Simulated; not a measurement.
Entries from a set of simulations; values are calculated unless marked as measured.

### Ni(100) film of 3 layers: electron–phonon coupling and resistivity

The cell holds 3 atoms: 3 Ni. Cell: a = 2.420 Å, b = 2.420 Å, c = 30.840 Å, α = 90.0°, β = 90.0°, γ = 90.0°. It derives from Ni. Vacuum lies along c.

```xyz
3
Lattice="2.4198 0.0000 0.0000 0.0000 2.4198 0.0000 0.0000 0.0000 30.8400" Properties=species:S:1:pos:R:3
Ni    0.0000    0.0000    5.4910
Ni    1.2099    1.2099    7.2600
Ni    0.0000    0.0000    9.0290
```

```
method                                          : DFT PBE, scalar-relativistic, plane waves, PAW; PAW set soft_1
program                                         : unnamed code
settings of one run                             : cutoff 420 eV, 9×9×1 k-mesh, Gaussian occupations, smearing width 0.15 eV, collinear spin, 16×16×1 scattering mesh, 3×3×1 q-mesh, PAW set soft 1, starting moments 0.84 0.75 0.84 μB
cost                                            : 8 runs, 54 min in all on 8 threads of Arm Neoverse N1, shared host (the runs of this entry)
notes                                           : The run is spin-polarised, with a total moment of 2.04 μB a cell (absolute 2.33). Values taken over the cell’s volume include its vacuum. The program’s warnings: eigensolver not converged, symmetry narrowed by fft grid and unstable at wavevector. The resistivity is not converged: the component that moves most changes by 18 % between the two finest meshes at 300 K. The structure is a hand-built model. A finer rung stopped at an imaginary mode of its scattering step, so the stability of the lattice, and with it these numbers, is not settled. In the run quoted no mode is imaginary at the wavevectors of the 3×3×1 mesh; another run of the session found or stopped at an imaginary mode. Only scattering by harmonic phonons counts; impurities, grain boundaries, magnons and spin disorder and thermal expansion are left out. The magnetic order is the one started from and need not be the ground state. The structure was built by hand as an ordered model, and its stability against other phases was not tested.
run                                             : PBE, q 3×3×1, k 9×9×1, scattering 16×16×1
coupling constant λ                             : spin up: 0.0750; spin down: 0.294
log mean phonon energy ħω_log                   : spin up: 17.2 meV; spin down: 18.6 meV
states at the Fermi level                       : spin up: 0.510 states/eV/spin/cell; spin down: 3.60 states/eV/spin/cell
sheet resistance at 300 K                       : 38.6 Ω per square
change between its two finest scattering meshes : λ 13 %, resistivity at 300 K 18 %
time of that run                                : 11 min
```

On the last rung that gave a resistivity at the base settings (q 3×3×1, k 9×9×1, scattering 16×16×1), Ni(100) film of 3 layers has λ = 0.27 and a phonon-limited sheet resistance of 38.6 Ω per square at 300 K. The coupling is weak (λ = 0.27), so phonons raise the electrons' mass at the Fermi surface by about 27 % in the mean of the spin channels, weighted by their densities of states, if this value holds on finer meshes.

[Logs are printed without paths, hosts, clocks, repeated set-up lines and the standing remarks that a program may print on its own settings, such as how far it seeks lower states.]

[Hosts, paths, dates, database ids (printed as entryN), source tags and the programs' standing remarks are cut or masked in the printed files.]
